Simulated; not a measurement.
# SiC/NbB2: a contact from a semiconductor to a metal, part 5 of 5

Wanted: barrier heights, local density of states and T(E) for SiC/NbB2. The semiconductor is SiC zinc blende(111), undoped, with its far face capped by hydrogen, and the metal is NbB2 AlB2(0001), in direct contact. After relaxation the nearest pair at the metal is B–Si at 2.89 Å, at a slant, too long for a bond. The common net has a side of 3.097 Å, which strains the semiconductor by +0.0 % and the metal by -0.4 %, against typed lattice constants near PBE's. The first steps treat the bulk crystals alone.

PBE DFT, plane waves, PAW files (the session's first sound run).

So far. Step 6 (The contact's transmission, atomic planes in the …): The semiconductor's channels close between -1.15 and +0.30 eV. In the worse lead the potential repeats within 18 meV, which the program lets pass. At one or more of this run's solves the program warned of density in the dipole ramp over its bound, where dipole, forces and levels can be off.

### Step 7. The first cell with another functional, cutoff 500 eV

This step: r2SCAN DFT, plane waves, PAW files; ballistic transmission by layer matching between semi-infinite leads.

System of this step: SiC/NbB2. The cell holds 39 atoms: 10 C, 10 Si, 12 B, 6 Nb and 1 H. Cell: a = 3.097 Å, b = 3.097 Å, c = 59.208 Å, α = 90.0°, β = 90.0°, γ = 120.0°. Regions: left electrode, 14 atoms (7 C and 7 Si); barrier, 6 atoms (3 C and 3 Si); right electrode, 18 atoms (12 B and 6 Nb). Vacuum lies along c.

r2SCAN opens the gap somewhat, so the first cell is run again with it to see how the barriers share the change.

Contents of input.yaml:

```yaml
crystal:
  lattice:
    - [3.097, 0.0, 0.0]
    - [-1.5485, 2.6820806755, 0.0]
    - [0.0, 0.0, 59.2084469833]
  atoms:
    - { symbol: C, position: [0.66666667, 0.33333333, 0.1368048043] }
    - { symbol: Si, position: [0.0, 0.0, 0.1474808035] }
    - { symbol: C, position: [0.0, 0.0, 0.1795127718] }
    - { symbol: Si, position: [0.33333333, 0.66666667, 0.190188771] }
    - { symbol: C, position: [0.33333333, 0.66666667, 0.2222207393] }
    - { symbol: Si, position: [0.66666667, 0.33333333, 0.2328967385] }
    - { symbol: C, position: [0.66666667, 0.33333333, 0.2649287068] }
    - { symbol: Si, position: [0.0, 0.0, 0.2756047061] }
    - { symbol: C, position: [0.0, 0.0, 0.3076366744] }
    - { symbol: Si, position: [0.33333333, 0.66666667, 0.3183126736] }
    - { symbol: C, position: [0.33333333, 0.66666667, 0.3503446419] }
    - { symbol: Si, position: [0.66666667, 0.33333333, 0.3610206411] }
    - { symbol: C, position: [0.66666667, 0.33333333, 0.3930437756] }
    - { symbol: Si, position: [0.0, 0.0, 0.4037174961] }
    - { symbol: C, position: [0.0, 0.0, 0.4357462083] }
    - { symbol: Si, position: [0.33333333, 0.66666667, 0.4464103334] }
    - { symbol: C, position: [0.33333333, 0.66666667, 0.4784655726] }
    - { symbol: Si, position: [0.66666667, 0.33333333, 0.4891393249] }
    - { symbol: C, position: [0.66666667, 0.33333333, 0.5213344137] }
    - { symbol: Si, position: [0.0, 0.0, 0.5323258023] }
    - { symbol: B, position: [0.33333333, 0.66666667, 0.5706968479] }
    - { symbol: B, position: [0.66666667, 0.33333333, 0.5718598875] }
    - { symbol: Nb, position: [0.0, 0.0, 0.6002134823] }
    - { symbol: B, position: [0.33333333, 0.66666667, 0.6278028297] }
    - { symbol: B, position: [0.66666667, 0.33333333, 0.6278028297] }
    - { symbol: Nb, position: [0.0, 0.0, 0.656021807] }
    - { symbol: B, position: [0.33333333, 0.66666667, 0.6842407844] }
    - { symbol: B, position: [0.66666667, 0.33333333, 0.6842407844] }
    - { symbol: Nb, position: [0.0, 0.0, 0.7124597618] }
    - { symbol: B, position: [0.33333333, 0.66666667, 0.7406787391] }
    - { symbol: B, position: [0.66666667, 0.33333333, 0.7406787391] }
    - { symbol: Nb, position: [0.0, 0.0, 0.7688977165] }
    - { symbol: B, position: [0.33333333, 0.66666667, 0.7971166939] }
    - { symbol: B, position: [0.66666667, 0.33333333, 0.7971166939] }
    - { symbol: Nb, position: [0.0, 0.0, 0.8253356712] }
    - { symbol: B, position: [0.33333333, 0.66666667, 0.8535546486] }
    - { symbol: B, position: [0.66666667, 0.33333333, 0.8535546486] }
    - { symbol: Nb, position: [0.0, 0.0, 0.8817736259] }
    - { symbol: H, position: [0.66666667, 0.33333333, 0.1182263741] }
kpoints:
  mp_grid: { grid: [12, 12, 1] }
scf:
  occupations: { method: fermi_dirac, width: 0.1 }
  max_iter: 150
hamiltonian:
  xc: r2scan
efield:
  axis: 3
  dipole_correction: true
output:
  transmission:
    kmesh: [18, 18]
    e_range: [-2.5, 2.5]
    de: 0.05
    leads: [[5, 7], [29, 32]]
  dos: { projected: true, e_range: [-6, 5], de: 0.05 }
  write_potential: true
  write_density: true
  volumetric_format: npy
```

On the command line:

```bash
$ dft run input.yaml --threads 4 --pin off --max-ram 10240MiB --backend cpu --events-out ev --progress --plain --runs-dir out
```

Numbers of over 12 decimals in the logs are rounded to 6 here.

The program printed:

```text
[...]
Crystal: 39 atoms, lattice volume = 491.809 Å³
Basis set: ecut = 500 eV, 12539 PW (Γ), exchange–correlation on 96×96×1728 points (64 copies of the dense FFT grid, shifted against one another)
Bands: 137, of which v1, the nominal top of the filled ones, is band 98 counted from 1 (97 counted from 0)
Symmetry: 6 space group operations
[...]
k-points: 19 of 144 (time reversal used)
[...]
SCF iter   1: F=—  HF=-38198.689585 eV  |F-HF|=—  |Δ(HF+E_count)|=         —  Δρ=8.41e-3  dr2=1.68e1  dr2_τ=3.42e0  ethr=1.77e-3  p=-0.124 e·Å  D=-4.55e-2 V/Å  ΔV_dip=2.70 eV  dr2_dipole=3.76e0  V_vac-E_F(+/−)=4.63/1.93 eV  ⟨swp⟩=10.7  Hψ=15870  notcnv=0  defer=150
[...]
SCF iter  16: F=-38199.189232 eV  HF=-38199.189232 eV  |F-HF|=4.70e-8  |Δ(HF+E_count)|=   9.82e-9  Δρ=1.24e-6  dr2=5.15e-8  dr2_τ=2.49e-10  ethr=5.13e-11  p=-0.071 e·Å  D=-2.62e-2 V/Å  ΔV_dip=1.55 eV  dr2_dipole=3.61e-9  V_vac-E_F(+/−)=4.62/3.09 eV  ⟨swp⟩=23.2  Hψ=11337  notcnv=0
[...]
SCF 1 converged in 16 iterations: F = -38199.189232 eV  dr2 = 5.15e-8
[...]
transmission: 163 of 1591 steps passed
transmission: 319 of 1591 steps passed
[...]
transmission: 1591 of 1591 steps passed
[...]
SCF converged after 16 iterations
Free energy (F): -38199.189232 eV
[...]
Internal energy: -38198.960137 eV  (E = F + TS)
E sigma→0 (E₀):  -38199.074684 eV
Entropy (-TS):   -0.229095 eV (-5.874 meV/atom)
Fermi energy:    9.838596 eV
Dipole field:    D = -0.026243 V/Å  (p = -0.071326 e·Å, saw-weighted, corrected)
Work function:   Φ+ = 4.6174 eV (in doubt: plateau slope 2.0e-1 eV/Å)   Φ− = 3.0913 eV
[...]
--- Band table (eV; the first three rows and the last of 19) ---
  k-point 0: bands = [... 94 lower, 8.5974, 9.1358, 9.1854, 9.1854, 9.2320, 9.2320, 9.4834, 9.9126, ... 35 higher]
  k-point 1: bands = [... 94 lower, 8.8895, 8.9291, 9.0862, 9.2946, 9.6237, 9.6439, 9.7490, 10.0353, ... 35 higher]
  k-point 2: bands = [... 94 lower, 8.8147, 9.2691, 9.2889, 9.6174, 9.8497, 9.9849, 10.0012, 10.1501, ... 35 higher]
  k-point 18: bands = [... 94 lower, 9.1128, 9.1129, 9.8954, 10.2132, 10.2379, 11.0430, 11.1192, 11.1637, ... 35 higher]
--- Transmission ---
  basis      : 85 plane waves across, 43 finite elements along
  points     : 37, standing for a mesh of 18 x 18
[...]
channels       : 0.000000e0 a spin
[...]
slowest decay  : 0.1662 /Å at (0.5000, 0.0000)
[...]
channels       : 1.330247e0 a spin
[...]
slowest decay  : 0.0249 /Å at (0.3333, 0.3333)
  junction   : crystal 0 to crystal 1, 19.48 to 41.92 Å
    transmission   : 0.000000e0 a spin
[...]
```

The job ended after 4.1 min (4 threads of Arm Neoverse V2, shared host; peak memory 3.8 GiB; 16 min of CPU time).

Numbers from this step:

```
free energy                      : -38199.1892 eV
Fermi energy                     : 9.839 eV
potential step in the lower lead : 3.3 meV
potential step in the upper lead : 17.3 meV
```

One spin. The transmission, zone mean by energy, zero at the Fermi level:

```
energy (eV)  transmission, zone mean
     -2.400                    0.105
     -2.200                   0.0797
     -2.000                   0.0710
     -1.800                   0.0569
     -1.600                   0.0267
     -1.400                  0.00673
     -1.200                        0
     -1.000                        0
     -0.800                        0
     -0.600                        0
     -0.400                        0
     -0.200                        0
      0.000                        0
      0.200                        0
      0.400                        0
      0.600                  0.00154
      0.800                  0.00348
      1.000                  0.00803
      1.200                   0.0209
      1.400                   0.0509
      1.600                    0.108
      1.700                    0.122
      1.800                    0.102
      1.850                    0.119
      2.000                   0.0952
      2.200                   0.0379
      2.400                   0.0833
```

One spin. The open channels, zone mean by energy, zero at the Fermi level:

```
energy (eV)  lower lead  upper lead
      -2.50        1.21       0.528
      -2.35       0.972       0.380
      -2.25       0.898       0.269
      -2.10       0.676       0.231
      -1.95       0.583       0.188
      -1.80       0.435       0.225
      -1.70       0.306        0.25
      -1.55       0.213       0.417
      -1.40       0.120       0.491
      -1.30           0       0.528
      -1.15           0       0.701
      -1.00           0       0.830
      -0.90           0       0.830
      -0.75           0       0.904
      -0.60           0        1.03
      -0.45           0       0.997
      -0.35           0        1.03
      -0.20           0        1.27
      -0.05           0        1.37
       0.00           0        1.33
       0.05           0        1.38
       0.20           0        1.47
       0.35           0        1.57
       0.45     0.00926        1.70
       0.60      0.0278        1.79
       0.75      0.0648        2.00
       0.90       0.102        2.00
       1.00       0.120        2.00
       1.15       0.139        2.13
       1.30       0.176        1.95
       1.40       0.213        1.77
       1.55       0.306        1.81
       1.70       0.306        1.77
       1.80       0.343        1.77
       1.95       0.343        1.80
       2.10       0.435        1.71
       2.25       0.472        1.63
       2.35       0.528        1.92
       2.50       0.602        1.97
```

Projected DOS an atom over height of the atomic layer and energy from the Fermi level. Layers: H C Si C Si C Si C Si C Si C Si C Si C Si C Si C Si B2 Nb B2 Nb B2 Nb B2 Nb B2 Nb B2 Nb; projections on atoms miss part of the total, and the computed bands can run out at the top of the range; a column is the mean of 3 neighbouring layers, the last of those left over.

Ten even steps from '_' (0.00 states/eV) to '@' (1.10 states/eV), each cell a mean:
```
::::--::--::----------
::::--::::::::::::::--
....::::::::::--==--##
..............++**--##
__............++@@**%%
____________..++@@++**
____________..==++--%%
______________--**==%%
______________::**--**
____________..--++--**
____________..::==::**
______________..::..**
______________......++
......::..::..::..__..
::--::--::--::==....--
::++--++--++::--::..--
::++--++--++::::--::==
::++==++--++----==--==
::++==++==++==++**++++
::++--==--==--==##**++
::--::--------==**++==
----::--::------------
```
Columns: height of the atomic layer (Å) from 7.94 to 50.5 (not evenly spaced); rows upwards: energy from the Fermi level (eV) from -6 to 5.

The semiconductor's channels close between -1.35 and +0.45 eV. In the worse lead the potential repeats within 17 meV, which the program lets pass. At one or more of this run's solves the program warned of density in the dipole ramp over its bound, where dipole, forces and levels can be off.

### Step 8. A repeat with changed settings

This step: PBE DFT, plane waves, PAW files; ballistic transmission by layer matching between semi-infinite leads; changed: scf.mixing = {"algorithm": "broyden", "beta": 1.0, "ndim": 1, "preconditioner": "none"}.

This run repeats an earlier one, its twin (the mis run, 6 atomic planes between the electrodes), with four settings changed (scf.mixing.algorithm, scf.mixing.beta, scf.mixing.ndim, scf.mixing.preconditioner; files written aside). The setting was drawn as a possible misstep, on purpose. Where the input is shown as a difference, that is against the step before, not the twin.

Edit input.yaml of step 7 so:

```diff
@@ -50,4 +50,5 @@
   max_iter: 150
+  mixing: { algorithm: broyden, beta: 1.0, ndim: 1, preconditioner: none }
 hamiltonian:
-  xc: r2scan
+  xc: pbe
 efield:
```

The program printed:

```text
Engine: dft, aarch64-unknown-linux-gnu
Pseudopotentials: kind: paw
Pseudopotential: C, paw, valence charge 4, recommended cutoff 420 eV (normal), C.paw
Pseudopotential: Si, paw, valence charge 4, recommended cutoff 420 eV (normal), Si.paw
Pseudopotential: B, paw, valence charge 3, recommended cutoff 420 eV (normal), B.paw
Pseudopotential: Nb, paw, valence charge 13, recommended cutoff 420 eV (normal), Nb.paw
Pseudopotential: H, paw, valence charge 1, recommended cutoff 420 eV (normal), H.paw
Functional definition: PBE
  parameter kappa = 0.804
  parameter beta = 0.066725
  exchange = pbe_x(kappa = kappa, mu = beta*pi^2/3)
  correlation = pbe_c(beta = beta)
Crystal: 39 atoms, lattice volume = 491.809 Å³
Basis set: ecut = 420 eV, 9557 PW (Γ)
Bands: 137, of which v1, the nominal top of the filled ones, is band 98 counted from 1 (97 counted from 0)
Symmetry: 6 space group operations
Space group: P3m1 (ITA 156), of the structure as read, at distance tolerance 7.9e-5 Å
k-points: 19 of 144 (time reversal used)
Non-local potential: C, projectors of the file, l = 0: 2, l = 1: 2, l = 2: 1
Non-local potential: Si, projectors of the file, l = 0: 2, l = 1: 2, l = 2: 2
Non-local potential: B, projectors of the file, l = 0: 2, l = 1: 2, l = 2: 1
Non-local potential: Nb, projectors of the file, l = 0: 3, l = 1: 2, l = 2: 2, l = 3: 1
Non-local potential: H, projectors of the file, l = 0: 2, l = 1: 1
PAW form: soft (Blöchl's): semilocal exchange-correlation on the pseudo side does not see the compensation charge
PAW one-centre angular grid: C, 110 points (default); XC on 64 Gauss nodes
PAW one-centre angular grid: Si, 110 points (default); XC on 64 Gauss nodes
PAW one-centre angular grid: B, 110 points (default); XC on 64 Gauss nodes
PAW one-centre angular grid: Nb, 590 points (default); XC on 64 Gauss nodes
PAW one-centre angular grid: H, 110 points (default); XC on 64 Gauss nodes
Initial density: superposition of atomic densities (neutral atoms: chi_scale 0, normalization atom), corrected by the library's trained network
Initial wavefunctions: pseudopotential atomic-orbital guess
Functional: x = pbe(κ = 0.804, μ = 0.219515), c = pbe(β = 0.066725)
SCF iter   1: F=—  HF=-38081.697178 eV  |F-HF|=—  |Δ(HF+E_count)|=         —  Δρ=5.96e-3  dr2=1.53e1  ethr=1.77e-3  p=-0.124 e·Å  D=-4.55e-2 V/Å  ΔV_dip=2.69 eV  dr2_dipole=3.23e0  V_vac-E_F(+/−)=4.76/2.06 eV  ⟨swp⟩=11.3  Hψ=15639  notcnv=0  defer=125
efield: sawtooth ramp at fractional position 0.9500 (placed from the atoms, in the widest stretch of the axis that holds none; the zero of the levels goes with the place), width 0.1000; the density the first Hamiltonian is built on has a dipole p = -0.124 e·Å; the dipole correction subtracts the counter field D = -4.55e-2 V/Å, which shifts the + side's vacuum level by +2.69 eV against the − side's; the planar-averaged density in the ramp window peaks in size at 1.5e-3 e/Å³
SCF iter   2: F=—  HF=-41044.662772 eV  |F-HF|=—  |Δ(HF+E_count)|=    2.96e3  Δρ=5.10e-1  dr2=2.96e5  ethr=1.77e-3  p=-4.313 e·Å  D=-1.59e0 V/Å  ΔV_dip=93.95 eV  dr2_dipole=1.96e5  V_vac-E_F(+/−)=99.86/5.92 eV  ⟨swp⟩=46.0  Hψ=81342  notcnv=114  defer=408  κ⁻¹=1.0e0(r=1)
SCF iter   3: F=—  HF=-40262.877870 eV  |F-HF|=—  |Δ(HF+E_count)|=    7.82e2  Δρ=5.47e-1  dr2=5.12e5  ethr=1.77e-3  p=0.301 e·Å  D=1.11e-1 V/Å  ΔV_dip=-6.56 eV  dr2_dipole=3.95e5  V_vac-E_F(+/−)=28.85/35.43 eV  ⟨swp⟩=45.7  Hψ=85240  notcnv=11  defer=394  κ⁻¹=1.0e0(r=1)
SCF iter   4: F=—  HF=-852968.481938 eV  |F-HF|=—  |Δ(HF+E_count)|=    8.13e5  Δρ=1.52e0  dr2=2.41e6  ethr=1.77e-3  p=20.908 e·Å  D=7.69e0 V/Å  ΔV_dip=-455.47 eV  dr2_dipole=1.02e6  V_vac-E_F(+/−)=-460.47/-5.01 eV  ⟨swp⟩=46.0  Hψ=166379  notcnv=2040  defer=555  κ⁻¹=1.0e0(r=1)
SCF iter   5: F=—  HF=-4817229.526611 eV  |F-HF|=—  |Δ(HF+E_count)|=    3.96e6  Δρ=1.68e0  dr2=3.77e6  ethr=1.77e-3  p=-1591.867 e·Å  D=-5.86e2 V/Å  ΔV_dip=34678.11 eV  dr2_dipole=7.73e6  V_vac-E_F(+/−)=34265.67/-385.54 eV  ⟨swp⟩=46.0  Hψ=145475  notcnv=1880  defer=723  κ⁻¹=1.0e0(r=1)
SCF iter   6: F=—  HF=-2795901.351157 eV  |F-HF|=—  |Δ(HF+E_count)|=    2.02e6  Δρ=1.96e0  dr2=3.93e6  ethr=1.77e-3  p=-271.439 e·Å  D=-9.99e1 V/Å  ΔV_dip=5913.18 eV  dr2_dipole=5.51e4  V_vac-E_F(+/−)=25049.34/19242.94 eV  ⟨swp⟩=46.0  Hψ=151351  notcnv=1859  defer=744  κ⁻¹=1.0e0(r=1)
WARN: SCF iteration 6: the Harris–Foulkes energy stands at -2.7959e6 eV, against -38081.6972 eV at iteration 1 (that of least residual so far), and has stood under the runaway watch's bar for 3 iterations running; the SCF is not ended for it (`scf.max_iter` in the input reference has the rule and what to try)
SCF iter   7: F=—  HF=-4217447.235154 eV  |F-HF|=—  |Δ(HF+E_count)|=    1.42e6  Δρ=2.19e0  dr2=3.41e6  ethr=1.77e-3  p=1604.044 e·Å  D=5.90e2 V/Å  ΔV_dip=-34943.39 eV  dr2_dipole=5.26e6  V_vac-E_F(+/−)=-594.16/34324.11 eV  ⟨swp⟩=46.0  Hψ=147586  notcnv=1866  defer=736  κ⁻¹=1.0e0(r=1)
SCF iter   8: F=—  HF=-3511035.185294 eV  |F-HF|=—  |Δ(HF+E_count)|=    7.06e5  Δρ=1.90e0  dr2=3.15e6  ethr=1.77e-3  p=-1253.373 e·Å  D=-4.61e2 V/Å  ΔV_dip=27304.16 eV  dr2_dipole=7.54e6  V_vac-E_F(+/−)=26540.14/-701.30 eV  ⟨swp⟩=46.0  Hψ=148680  notcnv=1871  defer=732  κ⁻¹=1.0e0(r=1)
SCF iter   9: F=—  HF=-2805763.664111 eV  |F-HF|=—  |Δ(HF+E_count)|=    7.05e5  Δρ=2.13e0  dr2=3.81e6  ethr=1.77e-3  p=415.899 e·Å  D=1.53e2 V/Å  ΔV_dip=-9060.17 eV  dr2_dipole=9.20e4  V_vac-E_F(+/−)=18339.14/27346.12 eV  ⟨swp⟩=46.0  Hψ=153528  notcnv=1868  defer=735  κ⁻¹=1.0e0(r=1)
```

Run time: 10 min. Hardware: 4 threads; peak memory 2.1 GiB.

Residual by cycle:

cycle, log10 residual and a bar from the least value:
```
        1        1.2 
        2        5.5 ########################
        3        5.7 #########################
        4        6.4 #############################
        5        6.6 ##############################
        6        6.6 ##############################
        7        6.5 ##############################
        8        6.5 #############################
        9        6.6 ##############################
```

The run was cut off at its time limit.

After 9 cycles the residual stands at 3.8e6.

The fault put into the input: mixing far too strong (scf.mixing).

### Step 9. Results

| Item | Value |
| --- | --- |
| valence edge of the semiconductor lead against the Fermi level, 6 planes | -1.10 eV |
| conduction edge of the semiconductor lead against the Fermi level, 6 planes | +0.30 eV |
| valence edge of the semiconductor lead against the Fermi level, 10 planes | -1.15 eV |
| conduction edge of the semiconductor lead against the Fermi level, 10 planes | +0.30 eV |
| valence edge of the semiconductor lead against the Fermi level, r2SCAN | -1.35 eV |
| conduction edge of the semiconductor lead against the Fermi level, r2SCAN | +0.45 eV |

**Reading.** The metal's Fermi level lies in the gap of the semiconductor, 0.30 eV under the first conduction channel and 1.10 eV over the last valence one, as read in the lead, away from the contact; bands can bend on the way there. The edges are read from the typed mesh and energy grid, to 0.05 eV at best. Adding 4 atomic planes to the layer under the metal moves the conduction edge by +0.00 eV, about one grid step or less. r2SCAN moves the edges to -1.35 and +0.45 eV, 1.80 eV apart on the grid against 1.40 eV. The semiconductor is undoped and only a few nanometres thick, with its far face capped by hydrogen. A semilocal functional narrows gaps, and the two barriers add up to the gap, so their sum is too small. No spin-orbit coupling, phonons, disorder or image charges enter; the interfaces are ordered, one cell wide and lattice-matched by strain. Semilocal gaps are too small, which can bring a band edge of the barrier nearer to the Fermi level than it is.

[Logs are printed without paths, hosts, clocks, repeated set-up lines and the standing remarks that a program may print on its own settings, such as how far it seeks lower states.]

[Hosts, paths, dates, database ids (printed as entryN), source tags and the programs' standing remarks are cut or masked in the printed files.]
